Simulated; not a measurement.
# Simulated STM of Ni(110)-(3x1)-Te, hollow site, part 3 of 4

What would an STM show on Ni(110)-(3x1)-Te, hollow site at several biases?

Plane-wave DFT, PBE, built-in PAW (the session's first sound run).

So far, work function, upper face (eV): step 2 (relaxation) 4.41.

## 3. Images and spectra (continued)

Level of this step: plane-wave DFT, PBE, built-in PAW; Tersoff-Hamann images.

Spin density in the cb plane at fractional x = 0.500, with atoms of Ni and Te within 0.2 Å of it.

Values in units of 1e-1 e/Å³, 11 rows by 16 columns, each cell a mean:
```
 0.0  0.0 -0.1  0.4  0.2  0.0  0.5  0.0  0.0  0.0  0.0  0.0  0.0  0.0  0.0  0.0
 0.0  0.0  0.0  8.5  3.0  0.4  8.9  0.0  0.0  0.0  0.0  0.0  0.0  0.0  0.0  0.0
 0.0  0.0  0.0  2.1  0.8  0.1  2.5  0.0  0.0  0.0  0.0  0.0  0.0  0.0  0.0  0.0
 0.0  0.0  0.0  0.0 -0.1 -0.1  0.0 -0.1  0.0  0.0  0.0  0.0  0.0  0.0  0.0  0.0
 0.0  0.0  0.0  1.9  0.7  0.1  2.3  0.0  0.0  0.0  0.0  0.0  0.0  0.0  0.0  0.0
 0.0  0.0  0.0  8.7  3.0  0.4  9.0  0.0  0.0  0.0  0.0  0.0  0.0  0.0  0.0  0.0
 0.0  0.0 -0.1  0.5  0.2  0.0  0.6  0.0  0.0  0.0  0.0  0.0  0.0  0.0  0.0  0.0
 0.0  0.0 -0.1  0.0  0.0  0.0  0.0  0.0  0.0  0.0  0.0  0.0  0.0  0.0  0.0  0.0
 0.0  0.0 -0.1  4.8  1.7  0.4  5.4  0.0  0.0  0.0  0.0  0.0  0.0  0.0  0.0  0.0
 0.0  0.0 -0.1  5.4  1.9  0.5  6.0  0.0  0.0  0.0  0.0  0.0  0.0  0.0  0.0  0.0
 0.0  0.0 -0.1  0.0  0.0  0.0  0.1  0.0  0.0  0.0  0.0  0.0  0.0  0.0  0.0  0.0
```
Columns run along c (16.0 Å, from fractional 0.26 to 0.94 of the cell), rows up along b (7.5 Å). Atoms in or near the plane, at fractional coordinates: Ni at (0.41, 0.17), Ni at (0.41, 0.50), Ni at (0.41, 0.83), Ni at (0.52, 0.17), Ni at (0.52, 0.50), Ni at (0.52, 0.83), Te at (0.63, 0.17).

Band density in the cb plane at fractional x = 0.500, with atoms of Ni and Te within 0.2 Å of it.

Ten steps, logarithmic in the rise over the least value, from '0' (0.0 Å⁻³) to '9' (1.1 Å⁻³), each cell a mean:
```
00000000011100001110000000000000000000000000
00000000135420013442100000000000000000000000
00000001379741027984100000000000000000000000
00000001379841037984100000000000000000000000
00000000146420024642000000000000000000000000
00000000012100001110000000000000000000000000
00000000000000000000000000000000000000000000
00000000012110001221000000000000000000000000
00000000246520025652000000000000000000000000
00000001379841038984100000000000000000000000
00000001368730026874100000000000000000000000
00000000134310013432000000000000000000000000
00000000001100000100000000000000000000000000
00000000001000000000000011000000000000000000
00000000133310013321000111100000000000000000
00000000368730026852000000000000000000000000
00000000379841038972000000000000000000000000
00000000257630026752000000000000000000000000
00000000122210012220000111100000000000000000
00000000000000000000000011000000000000000000
```
Columns run along c (16.0 Å, from fractional 0.26 to 0.94 of the cell), rows up along b (7.5 Å). Atoms in or near the plane, at fractional coordinates: Ni at (0.41, 0.17), Ni at (0.41, 0.50), Ni at (0.41, 0.83), Ni at (0.52, 0.17), Ni at (0.52, 0.50), Ni at (0.52, 0.83), Te at (0.63, 0.17).

Band density in the cb plane at fractional x = 0.500, with atoms of Ni and Te within 0.2 Å of it.

Ten steps, logarithmic in the rise over the least value, from '0' (0.0 Å⁻³) to '9' (4.6 Å⁻³), each cell a mean:
```
00000000011100001110000000000000000000000000
00000000135420014542000000000000000000000000
00000001369730037974100000000000000000000000
00000001379740037984100000000000000000000000
00000000245420024652000000000000000000000000
00000000011100001210000000000000000000000000
00000000000000000000000000000000000000000000
00000000012210002221000000000000000000000000
00000000246520025652100000000000000000000000
00000001379841037984100000000000000000000000
00000000268730026873100000000000000000000000
00000000134310013431000000000000000000000000
00000000001000001110000000000000000000000000
00000000000000000000000000000000000000000000
00000000123310013321000000000000000000000000
00000000268630036862000000000000000000000000
00000001379840038972000000010000000000000000
00000000257630036752000000000000000000000000
00000000122210012220000000000000000000000000
00000000000000000000000000000000000000000000
```
Columns run along c (16.0 Å, from fractional 0.26 to 0.94 of the cell), rows up along b (7.5 Å). Atoms in or near the plane, at fractional coordinates: Ni at (0.41, 0.17), Ni at (0.41, 0.50), Ni at (0.41, 0.83), Ni at (0.52, 0.17), Ni at (0.52, 0.50), Ni at (0.52, 0.83), Te at (0.63, 0.17).

By hand: a state at energy E under a flat barrier decays with κ = 0.512 √(barrier in eV) Å⁻¹. For the window at +0.2 V the mean barrier is 4.40 − (+0.10) = 4.30 eV, so κ = 1.06 Å⁻¹ for states at the zone centre; the fit gives 1.16 Å⁻¹. It is larger, as for states with momentum along the surface, which decay faster.

Over the biases and setpoints the corrugation runs from 1.1 to 1.5 Å.

## 4. Another functional: hamiltonian.xc = "r2scan"

This step: plane-wave DFT, r2SCAN, built-in PAW; Tersoff-Hamann images, but for the change named below.

The geometry is kept and the functional is r2SCAN; other changes against the main runs: but for the change named below files and cutoff 420 → 500.

Input file input.yaml:

```yaml
crystal:
  lattice:
    - [3.52, 0.0, 0.0]
    - [0.0, 7.4670476093, 0.0]
    - [0.0, 0.0, 23.5568211492]
  atoms:
    - { symbol: Ni, position: [0.0, 1.7e-09, 0.3608296699], spin: 0.7 }
    - { symbol: Ni, position: [0.0, 0.3333333317, 0.3608296699], spin: 0.7 }
    - { symbol: Ni, position: [0.0, 0.6666666667, 0.3608296699], spin: 0.7 }
    - { symbol: Ni, position: [0.5, 0.1666666667, 0.4136597155], spin: 0.7 }
    - { symbol: Ni, position: [0.5, 0.5000000017, 0.4136597155], spin: 0.7 }
    - { symbol: Ni, position: [0.5, 0.8333333317, 0.4136597155], spin: 0.7 }
    - { symbol: Ni, position: [0.0, -0.0009355587, 0.4653018359], spin: 0.7 }
    - { symbol: Ni, position: [0.0, 0.334268892, 0.4653018359], spin: 0.7 }
    - { symbol: Ni, position: [0.0, 0.6666666667, 0.465043064], spin: 0.7 }
    - { symbol: Ni, position: [0.5, 0.1666666667, 0.5174924145], spin: 0.7 }
    - { symbol: Ni, position: [0.5, 0.5012483969, 0.5208132441], spin: 0.7 }
    - { symbol: Ni, position: [0.5, 0.8320849365, 0.5208132441], spin: 0.7 }
    - { symbol: Ni, position: [0.0, -0.0056933469, 0.5714113029], spin: 0.7 }
    - { symbol: Ni, position: [0.0, 0.3390266802, 0.5714113029], spin: 0.7 }
    - { symbol: Ni, position: [0.0, 0.6666666667, 0.5674134641], spin: 0.7 }
    - { symbol: Te, position: [0.5, 0.1666666667, 0.6293482201] }
magnetization:
  spin_polarized: true
kpoints:
  mp_grid: { grid: [18, 8, 1] }
hamiltonian:
  xc: r2scan
scf:
  occupations: { method: fermi_dirac, width: 0.05 }
  convergence: { dr2_threshold: 1.0e-09 }
  n_extra_bands: 31
efield:
  axis: 3
  dipole_correction: true
  ramp_position: 0.97
  ramp_width: 0.06
output:
  band_densities: [{ e_range: [-0.7, 0] }, { e_range: [0, 0.7] }]
  write_potential: true
  write_density: true
  volumetric_format: npy
```

The run is started by

```console
$ dft run input.yaml --threads 8 --pin off --max-ram 12288MiB --backend cpu --events-out ev --progress --plain --runs-dir out
```

Numbers of over 12 decimals in the logs are rounded to 6 here.

The log of the run:

```text
[...]
Crystal: 16 atoms, lattice volume = 619.168 Å³
Basis set: ecut = 500 eV, 15727 PW (Γ), exchange–correlation on 108×240×720 points (64 copies of the dense FFT grid, shifted against one another)
Bands: 174, of which v1, the nominal top of the filled ones, is band 143 counted from 1 (142 counted from 0)
Symmetry: 4 space group operations
k-points: 50 of 144
[...]
Starting moments: Σ|m| = 10.5 μB on 15 of 16 sites
[...]
SCF iter   1: F=—  HF=-94649.455130 eV  |F-HF|=—  |Δ(HF+E_count)|=         —  Δρ=2.37e-2 (↑2.37e-2 ↓1.89e-2)  dr2=2.79e1  dr2_τ=9.88e-2  dr2_m=1.57e0  M=11.498 μB ∫|m|=12.281 μB  β_m=1.00  ethr=3.10e-3  p=-0.000 e·Å  D=-9.57e-8 V/Å  ΔV_dip=0.00 eV  dr2_dipole=1.55e0  V_vac-E_F(+/−)=7.26/7.26 eV  ⟨swp⟩=9.6  Hψ=88444  notcnv=0  defer=790
[...]
SCF iter  39: F=-94667.943227 eV  HF=-94667.943227 eV  |F-HF|=3.78e-10  |Δ(HF+E_count)|=  2.18e-10  Δρ=1.67e-7 (↑2.81e-8 ↓1.67e-7)  dr2=3.91e-10  dr2_τ=4.84e-13  dr2_m=3.76e-11  M=10.964 μB ∫|m|=13.542 μB  ethr=1.00e-12  p=-0.044 e·Å  D=-1.30e-2 V/Å  ΔV_dip=0.31 eV  dr2_dipole=6.55e-11  V_vac-E_F(+/−)=4.46/4.16 eV  ⟨swp⟩=5.8  Hψ=45160  notcnv=0
SCF 1 converged in 39 iterations: F = -94667.943227 eV  dr2 = 3.91e-10
[...]
Symmetry: 2 space group operations
k-points: 74 of 144
[...]
SCF iter   1: F=—  HF=-94667.943227 eV  |F-HF|=—  |Δ(HF+E_count)|=         —  Δρ=1.69e-7 (↑2.98e-8 ↓1.69e-7)  dr2=3.98e-10  dr2_τ=4.85e-13  dr2_m=3.79e-11  M=10.964 μB ∫|m|=13.542 μB  ethr=1.00e-12  p=-0.044 e·Å  D=-1.30e-2 V/Å  ΔV_dip=0.31 eV  dr2_dipole=6.60e-11  V_vac-E_F(+/−)=4.46/4.16 eV  ⟨swp⟩=1.3  Hψ=98263  notcnv=0
efield: sawtooth ramp at fractional position 0.9700 (kept from the solve that this one continues, or follows in the run), width 0.0600; the density the first Hamiltonian is built on has a dipole p = -0.044 e·Å; the dipole correction subtracts the counter field D = -1.30e-2 V/Å, which shifts the + side's vacuum level by +0.31 eV against the − side's; the planar-averaged density in the ramp window peaks in size at 5.7e-6 e/Å³
[...]
SCF iter   2: F=—  HF=-94667.943227 eV  |F-HF|=—  |Δ(HF+E_count)|=   3.40e-8  Δρ=9.68e-6 (↑1.43e-6 ↓9.68e-6)  dr2=2.49e-6  dr2_τ=1.50e-9  dr2_m=1.02e-7  M=10.964 μB ∫|m|=13.542 μB  β_m=1.20  ethr=1.00e-12  p=-0.044 e·Å  D=-1.30e-2 V/Å  ΔV_dip=0.31 eV  dr2_dipole=6.09e-7  V_vac-E_F(+/−)=4.46/4.16 eV  ⟨swp⟩=1.9  Hψ=88876  notcnv=0
[...]
SCF iter   4: F=—  HF=-94667.943226 eV  |F-HF|=—  |Δ(HF+E_count)|=   3.74e-8  Δρ=4.66e-6 (↑3.86e-6 ↓4.66e-6)  dr2=1.19e-6  dr2_τ=6.79e-10  dr2_m=1.57e-9  M=10.964 μB ∫|m|=13.542 μB  β_m=1.20  ethr=1.00e-12  p=-0.044 e·Å  D=-1.30e-2 V/Å  ΔV_dip=0.31 eV  dr2_dipole=2.40e-7  V_vac-E_F(+/−)=4.46/4.16 eV  ⟨swp⟩=2.0  Hψ=91599  notcnv=0  κ⁻¹=3.7e-1(r=2)
[...]
this state was not tested for a lower state beside it, because the mixer in use, unlike msr1, does not test its closes by its own steps (another_mixer; see scf.mixing.algorithm and scf.lower_state_search)
SCF converged after 39 iterations
an eigenvalue changed by more than its tolerance at an iteration that met the thresholds in force, so the SCF went on 2 times, its first undamped step at iteration 36: the last check found none over its tolerance
Magnetization: 10.9644 μB (148.4822 up, 137.5178 down)
Absolute magnetization: 13.5559 μB (∫|ρ↑−ρ↓|, with the PAW one-centre terms)
[...]
Per-site moments (μB) at R_I (Å): [(0.985229, 1.015180), (0.985229, 1.015180), (0.942313, 1.012661), (0.738872, 1.008962), (0.770756, 1.019550), (0.770756, 1.019550), (0.830865, 1.015180), (0.830865, 1.015180), (0.787274, 0.994752), (0.782404, 1.008962), (0.772149, 0.995856), (0.772149, 0.995856), (0.441761, 1.009200), (0.441761, 1.009200), (1.019019, 0.994752), (0.00251249, 1.061074)]
Free energy (F): -94667.943227 eV
[...]
Internal energy: -94667.802464 eV  (E = F + TS)
E sigma→0 (E₀):  -94667.872845 eV
Entropy (-TS):   -0.140762 eV (-8.798 meV/atom)
Fermi energy:    2.322952 eV
Dipole field:    D = -0.012985 V/Å  (p = -0.044430 e·Å, saw-weighted, corrected)
Work function:   Φ+ = 4.4643 eV   Φ− = 4.1584 eV
[...]
--- Band table (eV; the first three rows and the last of 100) ---
  k-point 0 ↑: bands = [... 139 lower, 1.2296, 1.2623, 1.2670, 1.2958, 1.3262, 1.3270, 1.3274, 1.3850, ... 27 higher]
  k-point 1 ↑: bands = [... 139 lower, 1.2496, 1.2613, 1.2628, 1.3061, 1.3257, 1.3481, 1.3801, 1.4552, ... 27 higher]
  k-point 2 ↑: bands = [... 139 lower, 1.2308, 1.2636, 1.2648, 1.2772, 1.3205, 1.3457, 1.3845, 1.5878, ... 27 higher]
  k-point 49 ↓: bands = [... 139 lower, 2.5506, 2.5659, 2.5981, 2.6773, 2.6801, 2.8161, 2.9131, 3.0043, ... 27 higher]
--- Band densities, each state counted as filled ---
  window                                       electrons  max residual (eV)  cut levels
  e_range: [-0.7, 0]                2.229167 + 12.131944             2.2e-6           0
  e_range: [0, 0.7]                 1.798611 + 10.618056             3.4e-5           0
```

Run time: 35 min. Hardware: 8 threads of Arm Neoverse V2, shared host; peak memory 11 GiB.

Numbers from this step:

* energy at zero smearing: -94667.8728 eV
* total moment: 10.96 μB
* work function, upper face: 4.464 eV
* work function, lower face: 4.158 eV
* dipole along the normal: -0.04443 e·Å
* decay constant at -0.7 V: 1.267 Å⁻¹
* decay constant at +0.7 V: 1.149 Å⁻¹
* step between the vacuum levels: 0.3059 eV

Site moment by atom:

| atom | site moment (μB) |
| --- | --- |
| Ni1 | 0.99 |
| Ni2 | 0.99 |
| Ni3 | 0.94 |
| Ni4 | 0.74 |
| Ni5 | 0.77 |
| Ni6 | 0.77 |
| Ni7 | 0.83 |
| Ni8 | 0.83 |
| Ni9 | 0.79 |
| Ni10 | 0.78 |
| Ni11 | 0.77 |
| Ni12 | 0.77 |
| Ni13 | 0.44 |
| Ni14 | 0.44 |
| Ni15 | 1.02 |
| Te16 | 0.00 |

The work function comes to 4.46 eV, +0.06 eV from the first level.

## 5. Another functional: hamiltonian.xc = "rpbe"

This step: plane-wave DFT, RPBE, built-in PAW; Tersoff-Hamann images, but for the change named below.

The geometry is kept and the functional is RPBE; other changes against the main runs: but for the change named below files.

input.yaml: that of step 4 with these lines changed.

```diff
@@ -27,3 +27,3 @@
 hamiltonian:
-  xc: r2scan
+  xc: rpbe
 scf:
```

The log of the run:

```text
[...]
Crystal: 16 atoms, lattice volume = 619.168 Å³
Basis set: ecut = 420 eV, 12065 PW (Γ)
Bands: 174, of which v1, the nominal top of the filled ones, is band 143 counted from 1 (142 counted from 0)
Symmetry: 4 space group operations
k-points: 50 of 144
[...]
Starting moments: Σ|m| = 10.5 μB on 15 of 16 sites
[...]
SCF iter   1: F=—  HF=-94639.214525 eV  |F-HF|=—  |Δ(HF+E_count)|=         —  Δρ=2.30e-2 (↑2.30e-2 ↓2.25e-2)  dr2=2.53e1  dr2_m=2.03e0  M=11.570 μB ∫|m|=12.181 μB  β_m=1.00  ethr=3.10e-3  p=0.000 e·Å  D=2.95e-6 V/Å  ΔV_dip=-0.00 eV  dr2_dipole=9.60e-1  V_vac-E_F(+/−)=6.79/6.79 eV  ⟨swp⟩=9.7  Hψ=87207  notcnv=0  defer=772
[...]
SCF iter  21: F=-94655.184208 eV  HF=-94655.184208 eV  |F-HF|=7.28e-10  |Δ(HF+E_count)|=  1.16e-10  Δρ=3.12e-7 (↑8.78e-8 ↓3.12e-7)  dr2=8.19e-10  dr2_m=9.79e-11  M=9.506 μB ∫|m|=10.938 μB  ethr=1.00e-12  p=-0.001 e·Å  D=-1.53e-4 V/Å  ΔV_dip=0.00 eV  dr2_dipole=5.86e-13  V_vac-E_F(+/−)=4.28/4.28 eV  ⟨swp⟩=13.5  Hψ=73196  notcnv=0
SCF 1 converged in 21 iterations: F = -94655.184208 eV  dr2 = 8.19e-10
[...]
SCF converged after 21 iterations
Magnetization: 9.5057 μB (147.7529 up, 138.2471 down)
Absolute magnetization: 10.9486 μB (∫|ρ↑−ρ↓|, with the PAW one-centre terms)
[...]
Per-site moments (μB) at R_I (Å): [(0.831493, 1.015180), (0.831493, 1.015180), (0.776460, 1.012661), (0.671782, 1.008962), (0.723321, 1.019550), (0.723321, 1.019550), (0.729590, 1.015180), (0.729590, 1.015180), (0.731559, 0.994752), (0.616026, 1.008962), (0.586618, 0.995856), (0.586618, 0.995856), (0.344304, 1.009200), (0.344304, 1.009200), (0.792232, 0.994752), (0.00645697, 1.061074)]
Free energy (F): -94655.184208 eV
[...]
Internal energy: -94654.958646 eV  (E = F + TS)
E sigma→0 (E₀):  -94655.071427 eV
Entropy (-TS):   -0.225562 eV (-14.098 meV/atom)
Fermi energy:    2.420761 eV
Dipole field:    D = -0.000154 V/Å  (p = -0.000527 e·Å, saw-weighted, corrected)
Work function:   Φ+ = 4.2821 eV   Φ− = 4.2785 eV
[...]
--- Band table (eV; the first three rows and the last of 100) ---
  k-point 0 ↑: bands = [... 139 lower, 1.7210, 1.7510, 1.7734, 1.7868, 1.8139, 1.8551, 1.8568, 1.8657, ... 27 higher]
  k-point 1 ↑: bands = [... 139 lower, 1.7299, 1.7844, 1.7911, 1.7975, 1.8539, 1.8721, 1.8726, 1.9005, ... 27 higher]
  k-point 2 ↑: bands = [... 139 lower, 1.7297, 1.7638, 1.7922, 1.7952, 1.8257, 1.8719, 1.9071, 1.9746, ... 27 higher]
  k-point 49 ↓: bands = [... 139 lower, 2.5045, 2.5791, 2.5874, 2.6469, 2.6692, 2.7835, 2.8047, 2.8990, ... 27 higher]
--- Band densities, each state counted as filled ---
  window                                       electrons  max residual (eV)  cut levels
  e_range: [-0.7, 0]                7.604167 + 15.631944             3.9e-6           0
  e_range: [0, 0.7]                 2.027778 + 10.125000             3.6e-4           0
```

The job ended after 6.8 min (8 threads; peak memory 8.4 GiB).

Numbers from this step:

```
energy at zero smearing   : -94655.0714 eV
total moment              : 9.506 μB
work function, upper face : 4.282 eV
dipole along the normal   : -5.27e-4 e·Å
decay constant at -0.7 V  : 1.203 Å⁻¹
decay constant at +0.7 V  : 1.093 Å⁻¹
```

The work function comes to 4.28 eV, -0.12 eV from the first level.

(Continued in part 4 of 4.)

[Logs are printed without paths, hosts, clocks, repeated set-up lines and the standing remarks that a program may print on its own settings, such as how far it seeks lower states.]

[Hosts, paths, dates, database ids (printed as entryN), source tags and the programs' standing remarks are cut or masked in the printed files.]
